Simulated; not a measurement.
# Settings and their price: Σ13 (510)[001] symmetric tilt boundary in BaF2 (156 atoms)

The cell holds 156 atoms: 52 Ba and 104 F. Its edges and angles: a = 6.200 Å, b = 15.807 Å, c = 35.054 Å, α = 90.0°, β = 90.0°, γ = 90.0°. It derives from BaF2 (fluorite-type). Fluorite-type BaF2 (a = 6.2 Å); two grains mirrored in (510), tilt axis [001], misorientation 22.62 deg; 1 x 1 boundary periods, 1 lattice periods a grain, two boundaries a cell, upper grain shifted by [0.5, 0.925] of the boundary cell and opened by 1.72 Å, no atom removed; not relaxed, displaced by a Gaussian of 0.02 Å. Regions: lower grain, 78 atoms (26 Ba and 52 F); upper grain, 78 atoms (26 Ba and 52 F).

Geometry: as built.

Reference run: Kohn-Sham DFT, PBE, PAW (set soft_2), plane waves, cutoff 420 eV, k-mesh 2×1×1, gaussian smearing of 0.025 eV.

| Property | Result |
| --- | --- |
| r.m.s. force component | 0.6933 eV/Å |
| pressure | -0.1776 GPa |
| spacing of highest filled and lowest empty level | 0.0176 eV |
| SCF cycles | 42 |
| time | 8.2 min on 4 threads of Intel Xeon Platinum 8488C (Sapphire Rapids), shared host |

**Question.** The same geometry is run again with each of these changes. How far do the results move, and how long does each run take?
- dispersion D3(BJ)
- cutoff 350 eV
- cutoff 300 eV
- functional LDA
- support functions medium
- support functions low

Differences are against the plane-wave reference (Kohn-Sham DFT, PBE, PAW (set soft_2), plane waves), whose r.m.s. force component is 0.693 eV/Å. Energies are set beside the reference only for runs with its functional, potentials and electron count. The program adds a Pulay correction for the finite basis to its stress, so pressure follows the cutoff otherwise than in a code without one. Times are for 4 threads of Intel Xeon Platinum 8488C (Sapphire Rapids), shared host. The reference's time includes the DOS, ELF and grids, which some other runs skip.

```
                     run  Δ force, r.m.s. (meV/Å)  share of r.m.s. force (%)  Δ energy (meV/atom)  Δ pressure (GPa)  cycles     time  host memory (GiB)
               reference                        -                          -                    -                 -      42  8.2 min                 12
       dispersion D3(BJ)                     4.92                      0.709                    -            -0.895      42  7.9 min                 12
           cutoff 350 eV                     1.69                      0.244                 75.3           -0.0235      47    5 min                 11
           cutoff 300 eV                     12.4                       1.78                  434            -0.304      46  4.6 min                8.5
          functional LDA                     90.8                       13.1                    -             -4.92      36  5.6 min                 12
support functions medium                    0.309                     0.0445                -4.98             0.001      61   15 min                6.9
   support functions low                    0.571                     0.0823                -4.98            7.0e-4      53   13 min                6.5
```

Among the changes of functional, dispersion, potentials or spin set against this reference, functional LDA moves the forces most, by 91 meV/Å r.m.s. (13 %). Among numerical settings the force difference runs from 0.31 meV/Å (support functions medium) to 12 meV/Å (cutoff 300 eV). At 156 atoms the fastest of the runs at a preset level, support functions low, takes roughly 1.5 times the time of plane waves (whose run also made extra analyses, so the like-for-like ratio is larger), in 53 SCF cycles against 42. Differences between support functions and plane waves include what basis error the plane-wave run still has. 

[Logs are printed without paths, hosts, clocks, repeated set-up lines and the standing remarks that a program may print on its own settings, such as how far it seeks lower states.]

[Hosts, paths, dates, database ids (printed as entryN), source tags and the programs' standing remarks are cut or masked in the printed files.]
